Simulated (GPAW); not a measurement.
# free-standing square Fe monolayer, spacing 3.024 A: exchange couplings by hand from total energies

Aim: get Heisenberg couplings of free-standing square Fe monolayer, spacing 3.024 A from the energies of collinear orders, with pencil and paper, and test them on an order left out of the fit.

Method: LDA; plane waves with GPAW's PAW setups, scalar-relativistic, in GPAW 26.7.0.

### Step 1. The starting structure

The cell holds 1 atom: 1 Fe. Its edges and angles: a = 3.024 Å, b = 3.024 Å, c = 14.000 Å, α = 90.0°, β = 90.0°, γ = 90.0°. model lattice. Vacuum lies along c.

### Step 2. The parallel order

All energies count from this run.

order1.py reads:

```python
import json
import numpy as np
from ase import Atoms
from ase.parallel import paropen, parprint
from gpaw import GPAW

atoms = Atoms(['Fe'],
    cell=[[3.024, 0.0, 0.0],
         [0.0, 3.024, 0.0],
         [0.0, 0.0, 14.0]],
    scaled_positions=[[0.0, 0.0, 0.5]],
    pbc=True,
    magmoms=[2.8])
atoms.calc = GPAW(mode={'name': 'pw', 'ecut': 550},
    xc='LDA',
    kpts={'size': (10, 10, 1), 'gamma': True},
    occupations={'name': 'fermi-dirac', 'width': 0.05},
    convergence={'density': 0.0001, 'energy': 1e-05},
    maxiter=200,
    symmetry={'tolerance': 1e-4},
    txt='order1.txt')
e = atoms.get_potential_energy(force_consistent=True)
res = {'free_energy': e, 'energy_sigma0': atoms.get_potential_energy(), 'fermi_energy': atoms.calc.get_fermi_level()}
res['moments'] = atoms.get_magnetic_moments().tolist()
res['total'] = atoms.get_magnetic_moment()
parprint('site moments (muB):', np.round(res['moments'], 3))
parprint(f"total moment: {res['total']:.3f} muB")
parprint(f'free energy: {e:.6f} eV')
atoms.calc.write('order1.gpw')
with paropen('results.json', 'w') as f:
    json.dump(res, f)
```

Launch:

```bash
$ OMP_NUM_THREADS=1 python3 order1.py > order1.log
```

What it wrote:

```text
site moments (muB): [3.112]
total moment: 3.379 muB
free energy: -6.106757 eV

--- order1.txt ---
Input parameters:
  mode=PW(ecut=550),
  convergence={'density': 0.0001, 'energy': 1e-05},
  kpts=MonkhorstPack(size=(10, 10, 1), gamma=True),
  maxiter=200,
  occupations=Occupations(name='fermi-dirac', width=0.05),
  symmetry=Symmetry(tolerance=0.0001),
  xc=XC(name='LDA')

Diagonalizing LCAO Hamiltonian
[...]
|          3 |        -5.133 |     1.000 |        -2.235 |     0.000 |
|          4 |        -5.133 |     1.000 |        -2.235 |     0.000 |
|          5 |        -4.818 |     1.000 |        -1.760 |     0.000 |
|          6 |        -2.101 |     0.000 |        -1.690 |     0.000 |
|          7 |         0.989 |     0.000 |         1.093 |     0.000 |
|          8 |         2.197 |     0.000 |         2.269 |     0.000 |

No gap
No difference between direct/indirect transitions


[key lines of the parts left out:]
Free energy:      -6.106757
Converged in 22 steps
dipole moment: (-7.323740, -7.323740, -0.000070)  # |e|*Ang
Fermi level: -2.825
```

Wall time 18 s (1 MPI rank of AMD EPYC 9R45, shared host); peak memory 0.22 GiB.

Spin moment in the augmentation sphere by atom:

| atom | spin moment in the augmentation sphere (μB) |
| --- | --- |
| Fe1 | 3.11 |

Read from the output:

```
magnetization : 3.379 μB
final state   : ferromagnetic
```

After 22 cycles the largest moment stands at 3.11 μB.

### Step 3. The orders used for the fit

The other orders were run with the same settings, on meshes that hold the same points. Free energies (smearing 0.05 eV, its entropy term included) are divided by the number of Fe atoms; q is in fractions of the reciprocal vectors of the first run's cell.

| order | atoms | mesh | free energy (eV) | eV per Fe | largest moment (μB) |
| --- | --- | --- | --- | --- | --- |
| F + | 1 | 10×10×1 | -6.1068 | -6.1068 | 3.11 |
| AF q=(1/2,1/2,0) +- | 2 | 5×10×1 | -11.7276 | -5.8638 | 3.09 |

### Step 4. Counting neighbours

With E = −Σ J e_i·e_j over ordered pairs of unit vectors, turning a neighbour from parallel to opposed costs 2J a Fe atom. So an order lies 2 Σ n J over the parallel one, n being the opposed neighbours in each shell.

| shell | distance (Å) | neighbours | opposed in AF q=(1/2,1/2,0) +- | opposed in AF q=(0,1/2,0) +- |
| --- | --- | --- | --- | --- |
| J1 | 3.02 | 4 | 4 | 2 |
| J2 | 4.28 | 4 | 0 | 4 |

Only J1 is kept.

### Step 5. Solving

```
2 × 4 × J1 = +242.95 meV    (AF q=(1/2,1/2,0) +-)
J1 = +30.37 meV
```

### Step 6. The test

The couplings now give the orders that were left out:

```
2 × 2 × (+30.37) = +121.48 meV    (AF q=(0,1/2,0) +-)
```

The runs themselves:

| order | atoms | mesh | free energy (eV) | eV per Fe | largest moment (μB) | over the parallel order (meV) | foretold (meV) |
| --- | --- | --- | --- | --- | --- | --- | --- |
| AF q=(0,1/2,0) +- | 2 | 10×5×1 | -11.9051 | -5.9525 | 3.10 | +154.23 | +121.48 |

### Step 7. One more shell

The miss asks for the next shell, which takes one more order into the fit and leaves none for a test.

```
2 × 4 × J1 = +242.95 meV    (AF q=(1/2,1/2,0) +-)
2 × 2 × J1 + 2 × 4 × J2 = +154.23 meV    (AF q=(0,1/2,0) +-)
J1 = +30.37 meV
J2 = +4.09 meV
```

### Step 8. Outcome

| Quantity | Value |
| --- | --- |
| J1 (Fe–Fe at 3.02 Å) | 30.4 meV |
| largest miss on the orders left out | 33 meV |
| J1 with 2 shells | 30.4 meV |
| J2 with 2 shells | 4.09 meV |

In words: The model misses the order left out by 33 meV, 13 % of the span of the orders, so it holds only roughly. With the next shell added the couplings are J1 = +30.37 and J2 = +4.09 meV, untested. The first dropped shell that the test feels is J2 at 4.28 Å. The site moments spread by 0.69 % over the orders. In a metal couplings reach far, and the mesh was not tested. The couplings are effective ones: further shells with opposed neighbours are folded into them or show in the miss. No mean-field temperature is given: it needs a model that holds, an unfrustrated order and couplings in all three dimensions.

[Logs and program files are shortened in this print: banners, set-up blocks, solver, clock and traceback lines can be left out without a mark of their own.]

[Logs are printed without paths, hosts, clocks, repeated set-up lines and the standing remarks that a program may print on its own settings, such as how far it seeks lower states.]

[Hosts, paths, dates, database ids (printed as entryN), source tags and the programs' standing remarks are cut or masked in the printed files.]

[Where a cell is said to come from a database of computed structures, the database is the Materials Project.]
